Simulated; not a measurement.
# Au(111) / 3 × (3 Pt(111), 3 Au(111)) / Au(111): do interface resistances add?, part 2 of 2

Do coherent reflections add up in Au(111) / 3 × (3 Pt(111), 3 Au(111)) / Au(111)?

unnamed code; plane-wave DFT, PBE, PAW files; ballistic transport by layer matching (Landauer), zero bias; PAW set soft_1 (the session's first sound run).

So far. Step 2 (With 3 films): The lead's potential steps by 1.4 meV from period to period, small in itself. The program estimates the junction's conductance to 6.6 % from the k-mesh, 0.6 % from the leads' distance from neutral and 1.5 % from their steps.

## (3) With 4 films, bilayers 4

The stack now holds 4 films; the k-mesh follows the cell, and the energies span -0.27 to 0.27 eV.

System of this step: Au(111) / 4 × (3 Pt(111), 3 Au(111)) / Au(111). The cell holds 30 atoms: 18 Au and 12 Pt. Its edges and angles: a = 2.884 Å, b = 2.884 Å, c = 67.509 Å, α = 90.0°, β = 90.0°, γ = 120.0°. It derives from Au and Pt. Regions: lead, 9 atoms (9 Au); films, 21 atoms (12 Pt and 9 Au). The structure is stacked along c, and the current runs across the ab planes.

File input.yaml:

```yaml
crystal:
  lattice:
    - [2.8837582304, 0.0, 0.0]
    - [-1.4418791152, 2.4974078859, 0.0]
    - [0.0, 0.0, 67.5087585862]
  atoms:
    - { symbol: Au, position: [0.0, 0.0, 0.0174390611] }
    - { symbol: Au, position: [0.3333333333, 0.6666666667, 0.0523171834] }
    - { symbol: Au, position: [0.6666666667, 0.3333333333, 0.0871953056] }
    - { symbol: Au, position: [0.0, 0.0, 0.1220734279] }
    - { symbol: Pt, position: [0.3333333333, 0.6666666667, 0.155020564] }
    - { symbol: Pt, position: [0.6666666667, 0.3333333333, 0.1860367139] }
    - { symbol: Pt, position: [0.0, 0.0, 0.2170528639] }
    - { symbol: Au, position: [0.3333333333, 0.6666666667, 0.25] }
    - { symbol: Au, position: [0.6666666667, 0.3333333333, 0.2848781223] }
    - { symbol: Au, position: [0.0, 0.0, 0.3197562445] }
    - { symbol: Pt, position: [0.3333333333, 0.6666666667, 0.3527033806] }
    - { symbol: Pt, position: [0.6666666667, 0.3333333333, 0.3837195306] }
    - { symbol: Pt, position: [0.0, 0.0, 0.4147356805] }
    - { symbol: Au, position: [0.3333333333, 0.6666666667, 0.4476828166] }
    - { symbol: Au, position: [0.6666666667, 0.3333333333, 0.4825609389] }
    - { symbol: Au, position: [0.0, 0.0, 0.5174390611] }
    - { symbol: Pt, position: [0.3333333333, 0.6666666667, 0.5503861972] }
    - { symbol: Pt, position: [0.6666666667, 0.3333333333, 0.5814023472] }
    - { symbol: Pt, position: [0.0, 0.0, 0.6124184971] }
    - { symbol: Au, position: [0.3333333333, 0.6666666667, 0.6453656332] }
    - { symbol: Au, position: [0.6666666667, 0.3333333333, 0.6802437555] }
    - { symbol: Au, position: [0.0, 0.0, 0.7151218777] }
    - { symbol: Pt, position: [0.3333333333, 0.6666666667, 0.7480690138] }
    - { symbol: Pt, position: [0.6666666667, 0.3333333333, 0.7790851638] }
    - { symbol: Pt, position: [0.0, 0.0, 0.8101013137] }
    - { symbol: Au, position: [0.3333333333, 0.6666666667, 0.8430484498] }
    - { symbol: Au, position: [0.6666666667, 0.3333333333, 0.8779265721] }
    - { symbol: Au, position: [0.0, 0.0, 0.9128046944] }
    - { symbol: Au, position: [0.3333333333, 0.6666666667, 0.9476828166] }
    - { symbol: Au, position: [0.6666666667, 0.3333333333, 0.9825609389] }
kpoints:
  mp_grid: { grid: [15, 15, 1] }
hamiltonian:
  xc: pbe
  pseudopotentials: { kind: paw, paw: { folder: soft_1 } }
scf:
  occupations: { method: fermi_dirac, width: 0.1 }
output:
  transmission:
    leads: [[0, 1]]
    kmesh: [30, 30]
    e_range: [-0.27, 0.27]
    de: 0.036
  write_potential: true
  write_density: true
  volumetric_format: npy
```

Launch:

```console
> dft run input.yaml --threads 4 --pin off --max-ram 8192MiB --backend cpu --events-out ev --progress --plain --runs-dir out
```

Numbers of over 12 decimals in the logs are rounded to 6 here.

Output:

```text
[...]
Crystal: 30 atoms, lattice volume = 486.193 Å³
Basis set: ecut = 420 eV, 9501 PW (Γ)
Bands: 335, of which v1, the nominal top of the filled ones, is band 279 counted from 1 (278 counted from 0)
Symmetry: 12 space group operations
[...]
k-points: 27 of 225
[...]
--- Transmission ---
  basis      : 61 plane waves across, 105 finite elements along
  points     : 91, standing for a mesh of 30 x 30
[...]
filled         : 34.4 meV over the level at which it is neutral
    channels       : 7.966667e-1 a spin
[...]
slowest decay  : 0.0848 /Å at (0.0667, 0.0000)
  junction   : crystal 0 to crystal 0, -0.70 to 64.46 Å
    transmission   : 4.846537e-1 a spin
[...]
resistance     : 6.5249e-4 Ω µm² beyond half of each lead's own
[key lines of the parts left out:]
SCF converged after 15 iterations
Free energy (F): -387016.785038 eV
Fermi energy:    21.651376 eV
```

It took 4.7 min on 4 threads of Arm Neoverse V1, shared host; peak memory 4.6 GiB.

This step gave:

```
free energy                                                                : -387016.7850 eV
energy at zero smearing                                                    : -387016.3928 eV
Fermi energy                                                               : 21.65 eV
step of the lead's potential                                               : 1.3 meV
conductance of the junction                                                : 5.49e14 S/m²
junction conductance per cell                                              : 0.5100 G₀
estimated errors of the junction's conductance                             : 0.1, 0.1, 7, 1.6, 0.8 % (energy step, band edges, k-mesh, leads' steps, distance from neutral)
area resistance that the stack adds (contact term taken off, spin by spin) : 0.6525 fΩ m²
```

Per spin. Transmission, zone mean against energy, zero at the Fermi level:

```
energy (eV)  transmission, zone mean
     -0.270                    0.503
     -0.234                    0.505
     -0.198                    0.498
     -0.162                    0.515
     -0.126                    0.528
     -0.090                    0.533
     -0.054                    0.501
     -0.018                    0.494
      0.018                    0.485
      0.054                    0.574
      0.090                    0.510
      0.126                    0.522
      0.162                    0.541
      0.198                    0.560
      0.234                    0.577
      0.270                    0.578
```

The conductance of the junction is 5.5e14 S/m², 2.6 % under the 5.6e14 S/m² of the last finished run, within the error estimates, leads' steps apart, of 6.6 and 7 %.

## (4) With 5 films, bilayers 5

The stack now holds 5 films; the k-mesh follows the cell, and the energies span -0.27 to 0.27 eV.

System of this step: Au(111) / 5 × (3 Pt(111), 3 Au(111)) / Au(111). The cell holds 36 atoms: 21 Au and 15 Pt. Cell: a = 2.884 Å, b = 2.884 Å, c = 80.854 Å, α = 90.0°, β = 90.0°, γ = 120.0°. It derives from Au and Pt. Regions: lead, 9 atoms (9 Au); films, 27 atoms (15 Pt and 12 Au). The structure is stacked along c, and the current runs across the ab planes.

File input.yaml:

```yaml
crystal:
  lattice:
    - [2.8837582304, 0.0, 0.0]
    - [-1.4418791152, 2.4974078859, 0.0]
    - [0.0, 0.0, 80.8540801298]
  atoms:
    - { symbol: Au, position: [0.0, 0.0, 0.0145606674] }
    - { symbol: Au, position: [0.3333333333, 0.6666666667, 0.0436820022] }
    - { symbol: Au, position: [0.6666666667, 0.3333333333, 0.0728033369] }
    - { symbol: Au, position: [0.0, 0.0, 0.1019246717] }
    - { symbol: Pt, position: [0.3333333333, 0.6666666667, 0.1294337381] }
    - { symbol: Pt, position: [0.6666666667, 0.3333333333, 0.1553305361] }
    - { symbol: Pt, position: [0.0, 0.0, 0.1812273341] }
    - { symbol: Au, position: [0.3333333333, 0.6666666667, 0.2087364004] }
    - { symbol: Au, position: [0.6666666667, 0.3333333333, 0.2378577352] }
    - { symbol: Au, position: [0.0, 0.0, 0.26697907] }
    - { symbol: Pt, position: [0.3333333333, 0.6666666667, 0.2944881364] }
    - { symbol: Pt, position: [0.6666666667, 0.3333333333, 0.3203849343] }
    - { symbol: Pt, position: [0.0, 0.0, 0.3462817323] }
    - { symbol: Au, position: [0.3333333333, 0.6666666667, 0.3737907987] }
    - { symbol: Au, position: [0.6666666667, 0.3333333333, 0.4029121335] }
    - { symbol: Au, position: [0.0, 0.0, 0.4320334683] }
    - { symbol: Pt, position: [0.3333333333, 0.6666666667, 0.4595425346] }
    - { symbol: Pt, position: [0.6666666667, 0.3333333333, 0.4854393326] }
    - { symbol: Pt, position: [0.0, 0.0, 0.5113361306] }
    - { symbol: Au, position: [0.3333333333, 0.6666666667, 0.538845197] }
    - { symbol: Au, position: [0.6666666667, 0.3333333333, 0.5679665317] }
    - { symbol: Au, position: [0.0, 0.0, 0.5970878665] }
    - { symbol: Pt, position: [0.3333333333, 0.6666666667, 0.6245969329] }
    - { symbol: Pt, position: [0.6666666667, 0.3333333333, 0.6504937309] }
    - { symbol: Pt, position: [0.0, 0.0, 0.6763905289] }
    - { symbol: Au, position: [0.3333333333, 0.6666666667, 0.7038995952] }
    - { symbol: Au, position: [0.6666666667, 0.3333333333, 0.73302093] }
    - { symbol: Au, position: [0.0, 0.0, 0.7621422648] }
    - { symbol: Pt, position: [0.3333333333, 0.6666666667, 0.7896513312] }
    - { symbol: Pt, position: [0.6666666667, 0.3333333333, 0.8155481292] }
    - { symbol: Pt, position: [0.0, 0.0, 0.8414449271] }
    - { symbol: Au, position: [0.3333333333, 0.6666666667, 0.8689539935] }
    - { symbol: Au, position: [0.6666666667, 0.3333333333, 0.8980753283] }
    - { symbol: Au, position: [0.0, 0.0, 0.9271966631] }
    - { symbol: Au, position: [0.3333333333, 0.6666666667, 0.9563179978] }
    - { symbol: Au, position: [0.6666666667, 0.3333333333, 0.9854393326] }
kpoints:
  mp_grid: { grid: [15, 15, 1] }
hamiltonian:
  xc: pbe
  pseudopotentials: { kind: paw, paw: { folder: soft_1 } }
scf:
  occupations: { method: fermi_dirac, width: 0.1 }
output:
  transmission:
    leads: [[0, 1]]
    kmesh: [30, 30]
    e_range: [-0.27, 0.27]
    de: 0.036
  write_potential: true
  write_density: true
  volumetric_format: npy
```

Output:

```text
[...]
Crystal: 36 atoms, lattice volume = 582.305 Å³
Basis set: ecut = 420 eV, 11383 PW (Γ)
Bands: 402, of which v1, the nominal top of the filled ones, is band 335 counted from 1 (334 counted from 0)
Symmetry: 12 space group operations
[...]
k-points: 27 of 225
[...]
--- Transmission ---
  basis      : 61 plane waves across, 130 finite elements along
  points     : 91, standing for a mesh of 30 x 30
[...]
filled         : 33.5 meV over the level at which it is neutral
    channels       : 7.966667e-1 a spin
[...]
slowest decay  : 0.0847 /Å at (0.0667, 0.0000)
  junction   : crystal 0 to crystal 0, -0.70 to 77.80 Å
    transmission   : 4.882849e-1 a spin
[...]
resistance     : 6.9373e-4 Ω µm² beyond half of each lead's own
[key lines of the parts left out:]
SCF converged after 16 iterations
Free energy (F): -464044.199984 eV
Fermi energy:    21.688719 eV
```

Elapsed: 7 min, on 4 threads; peak memory 6.4 GiB.

Numbers from this step:

```
free energy                                                                : -464044.2000 eV
energy at zero smearing                                                    : -464043.7165 eV
Fermi energy                                                               : 21.69 eV
conductance of the junction                                                : 5.37e14 S/m²
junction conductance per cell                                              : 0.4987 G₀
estimated errors of the junction's conductance                             : 0.3, 1.3, 7.3, 2, 0.8 % (energy step, band edges, k-mesh, leads' steps, distance from neutral)
area resistance that the stack adds (contact term taken off, spin by spin) : 0.6937 fΩ m²
```

Per spin. Table of transmission, zone mean by energy, zero at the Fermi level:

```
energy (eV)  transmission, zone mean
     -0.270                    0.502
     -0.234                    0.494
     -0.198                    0.493
     -0.162                    0.512
     -0.126                    0.520
     -0.090                    0.524
     -0.054                    0.492
     -0.018                    0.480
      0.018                    0.488
      0.054                    0.533
      0.090                    0.517
      0.126                    0.515
      0.162                    0.516
      0.198                    0.554
      0.234                    0.580
      0.270                    0.583
```

The conductance of the junction is 5.4e14 S/m², 2.2 % under the 5.5e14 S/m² of the last finished run, within the error estimates, leads' steps apart, of 7 and 7.3 %.

## (5) The ladder

Times are for 4 threads of Arm Neoverse V1, shared host. The runs compared:

```
no.  bilayers  area resistance that the stack adds (contact term taken off, spin by spin) (fΩ m²)  conductance of the junction (S/m²)     time  memory (GiB)
  1         3                                                                              0.6046                             5.63e14  5.8 min           3.1
  2         4                                                                              0.6525                             5.49e14  4.7 min           4.6
  3         5                                                                              0.6937                             5.37e14    7 min           6.4
```

## (6) With 4 films

The run is repeated with changed settings as a check of sensitivity.

This step: plane-wave DFT, PBE, PAW files; ballistic transport by layer matching (Landauer), zero bias; changed: output.transmission.temperature = 600.0, output.transmission.e_range = [-0.5, 0.5], output.transmission.de = 0.02; PAW set soft_1.

System of this step: Au(111) / 4 × (3 Pt(111), 3 Au(111)) / Au(111). The cell holds 30 atoms: 18 Au and 12 Pt. Its edges and angles: a = 2.884 Å, b = 2.884 Å, c = 67.509 Å, α = 90.0°, β = 90.0°, γ = 120.0°. It derives from Au and Pt. Regions: lead, 9 atoms (9 Au); films, 21 atoms (12 Pt and 9 Au). The structure is stacked along c, and the current runs across the ab planes.

File input.yaml:

```yaml
crystal:
  lattice:
    - [2.8837582304, 0.0, 0.0]
    - [-1.4418791152, 2.4974078859, 0.0]
    - [0.0, 0.0, 67.5087585862]
  atoms:
    - { symbol: Au, position: [0.0, 0.0, 0.0174390611] }
    - { symbol: Au, position: [0.3333333333, 0.6666666667, 0.0523171834] }
    - { symbol: Au, position: [0.6666666667, 0.3333333333, 0.0871953056] }
    - { symbol: Au, position: [0.0, 0.0, 0.1220734279] }
    - { symbol: Pt, position: [0.3333333333, 0.6666666667, 0.155020564] }
    - { symbol: Pt, position: [0.6666666667, 0.3333333333, 0.1860367139] }
    - { symbol: Pt, position: [0.0, 0.0, 0.2170528639] }
    - { symbol: Au, position: [0.3333333333, 0.6666666667, 0.25] }
    - { symbol: Au, position: [0.6666666667, 0.3333333333, 0.2848781223] }
    - { symbol: Au, position: [0.0, 0.0, 0.3197562445] }
    - { symbol: Pt, position: [0.3333333333, 0.6666666667, 0.3527033806] }
    - { symbol: Pt, position: [0.6666666667, 0.3333333333, 0.3837195306] }
    - { symbol: Pt, position: [0.0, 0.0, 0.4147356805] }
    - { symbol: Au, position: [0.3333333333, 0.6666666667, 0.4476828166] }
    - { symbol: Au, position: [0.6666666667, 0.3333333333, 0.4825609389] }
    - { symbol: Au, position: [0.0, 0.0, 0.5174390611] }
    - { symbol: Pt, position: [0.3333333333, 0.6666666667, 0.5503861972] }
    - { symbol: Pt, position: [0.6666666667, 0.3333333333, 0.5814023472] }
    - { symbol: Pt, position: [0.0, 0.0, 0.6124184971] }
    - { symbol: Au, position: [0.3333333333, 0.6666666667, 0.6453656332] }
    - { symbol: Au, position: [0.6666666667, 0.3333333333, 0.6802437555] }
    - { symbol: Au, position: [0.0, 0.0, 0.7151218777] }
    - { symbol: Pt, position: [0.3333333333, 0.6666666667, 0.7480690138] }
    - { symbol: Pt, position: [0.6666666667, 0.3333333333, 0.7790851638] }
    - { symbol: Pt, position: [0.0, 0.0, 0.8101013137] }
    - { symbol: Au, position: [0.3333333333, 0.6666666667, 0.8430484498] }
    - { symbol: Au, position: [0.6666666667, 0.3333333333, 0.8779265721] }
    - { symbol: Au, position: [0.0, 0.0, 0.9128046944] }
    - { symbol: Au, position: [0.3333333333, 0.6666666667, 0.9476828166] }
    - { symbol: Au, position: [0.6666666667, 0.3333333333, 0.9825609389] }
kpoints:
  mp_grid: { grid: [15, 15, 1] }
hamiltonian:
  xc: pbe
  pseudopotentials: { kind: paw, paw: { folder: soft_1 } }
scf:
  occupations: { method: fermi_dirac, width: 0.1 }
output:
  transmission:
    leads: [[0, 1]]
    kmesh: [30, 30]
    e_range: [-0.5, 0.5]
    de: 0.02
    temperature: 600.0
  write_potential: true
  write_density: true
  volumetric_format: npy
```

Output:

```text
[...]
Crystal: 30 atoms, lattice volume = 486.193 Å³
Basis set: ecut = 420 eV, 9501 PW (Γ)
Bands: 335, of which v1, the nominal top of the filled ones, is band 279 counted from 1 (278 counted from 0)
Symmetry: 12 space group operations
[...]
k-points: 27 of 225
[...]
SCF iter   1: F=—  HF=-387046.676889 eV  |F-HF|=—  |Δ(HF+E_count)|=         —  Δρ=1.29e-1  dr2=7.78e2  ethr=3.10e-3  ⟨swp⟩=4.6  Hψ=27274  notcnv=0  defer=498
[...]
SCF iter  15: F=-387016.785038 eV  HF=-387016.785038 eV  |F-HF|=7.21e-8  |Δ(HF+E_count)|=   1.24e-8  Δρ=7.87e-7  dr2=7.34e-8  ethr=1.79e-11  ⟨swp⟩=10.8  Hψ=35841  notcnv=0
SCF 1 converged in 15 iterations: F = -387016.785038 eV  dr2 = 7.34e-8
[...]
transmission: 993 of 9919 steps passed
transmission: 1986 of 9919 steps passed
[...]
transmission: 9919 of 9919 steps passed
SCF converged after 15 iterations
Free energy (F): -387016.785038 eV
[...]
Internal energy: -387016.000543 eV  (E = F + TS)
E sigma→0 (E₀):  -387016.392791 eV
Entropy (-TS):   -0.784494 eV (-26.150 meV/atom)
Fermi energy:    21.651376 eV
[...]
--- Band table (eV; the first three rows and the last of 27) ---
  k-point 0: bands = [... 275 lower, 20.0643, 20.0643, 20.0653, 20.0653, 20.2164, 20.3187, 20.3187, 20.3382, ... 52 higher]
  k-point 1: bands = [... 275 lower, 20.0403, 20.0478, 20.0544, 20.0545, 20.1433, 20.2801, 20.3400, 20.3835, ... 52 higher]
  k-point 2: bands = [... 275 lower, 20.0405, 20.0623, 20.0784, 20.2091, 20.4227, 20.4946, 20.4987, 20.5086, ... 52 higher]
  k-point 26: bands = [... 275 lower, 24.4414, 24.4414, 24.4951, 24.5334, 24.5631, 24.5631, 24.6259, 24.6259, ... 52 higher]
--- Transmission ---
  basis      : 61 plane waves across, 109 finite elements along
  points     : 91, standing for a mesh of 30 x 30
[...]
filled         : 34.6 meV over the level at which it is neutral
    channels       : 7.966667e-1 a spin
[...]
slowest decay  : 0.0826 /Å at (0.0667, 0.0000)
  junction   : crystal 0 to crystal 0, -0.70 to 64.46 Å
    transmission   : 4.936155e-1 a spin
[...]
resistance     : 6.1626e-4 Ω µm² beyond half of each lead's own
```

Elapsed: 6.3 min, on 4 threads; peak memory 4.7 GiB; 23 min of CPU time.

This step gave:

```yaml
free_energy: -387016.7850 eV
energy_at_zero_smearing: -387016.3928 eV
fermi_energy: 21.65 eV
ballistic_conductance_of_the_lead: 8.53e14 S/m²
estimated_errors_of_the_lead_s_conductance: 0, 3.7, 0.3 % (band edges, k-mesh, distance from neutral)
lead_conductance_per_cell: 0.7931 G₀
conductance_of_the_junction: 5.59e14 S/m²
junction_conductance_per_cell: 0.5198 G₀
estimated_errors_of_the_junction_s_conductance: 0, 0, 4.8, 1.3, 0.6 % (energy step, band edges, k-mesh, leads' steps, distance from neutral)
area_resistance_that_the_stack_adds_contact_term_taken_off_spin_by_spin: 0.6163 fΩ m²
```

Per spin. The transmission, zone mean by energy, zero at the Fermi level:

energy (eV), transmission, zone mean and a bar from the least value:
```
   -0.500      0.529 ###########
   -0.460      0.521 #########
   -0.440      0.523 #########
   -0.400      0.498 ###
   -0.360      0.505 #####
   -0.320      0.517 ########
   -0.300      0.515 #######
   -0.260      0.498 ####
   -0.220      0.512 #######
   -0.180      0.502 ####
   -0.160      0.522 #########
   -0.140      0.538 #############
   -0.120      0.527 ##########
   -0.080      0.528 ##########
   -0.060      0.500 ####
   -0.020      0.493 ##
    0.000      0.494 ###
    0.020      0.482 
    0.060      0.584 #######################
    0.080      0.537 ############
    0.120      0.519 ########
    0.160      0.541 #############
    0.180      0.562 ##################
    0.220      0.569 ####################
    0.260      0.600 ###########################
    0.300      0.570 ####################
    0.320      0.576 #####################
    0.360      0.561 ##################
    0.400      0.556 #################
    0.440      0.606 ############################
    0.460      0.615 ##############################
    0.500      0.606 ############################
```

With the changed settings the conductance of the junction moves by 1.9 % from the earlier run's 5.5e14 S/m².

## (7) What came out

```json
{"area resistance, 3 films": "0.605 fΩ m²", "area resistance, 4 films": "0.652 fΩ m²", "area resistance, 5 films": "0.694 fΩ m²"}
```

**Reading.** The stack adds 0.60 fΩ m² with 3 films and 0.69 fΩ m² with 5. From 4 films on no step exceeds the two runs' error estimates together, so further interfaces add little that these runs resolve. Atoms sit on ideal sites and aren't relaxed. Spin-orbit coupling is left out, which matters for Au and Pt. Pt(111) is stretched by 4.0 % in plane to fit Au(111), at its own atomic volume.

[Logs are printed without paths, hosts, clocks, repeated set-up lines and the standing remarks that a program may print on its own settings, such as how far it seeks lower states.]

[Hosts, paths, dates, database ids (printed as entryN), source tags and the programs' standing remarks are cut or masked in the printed files.]
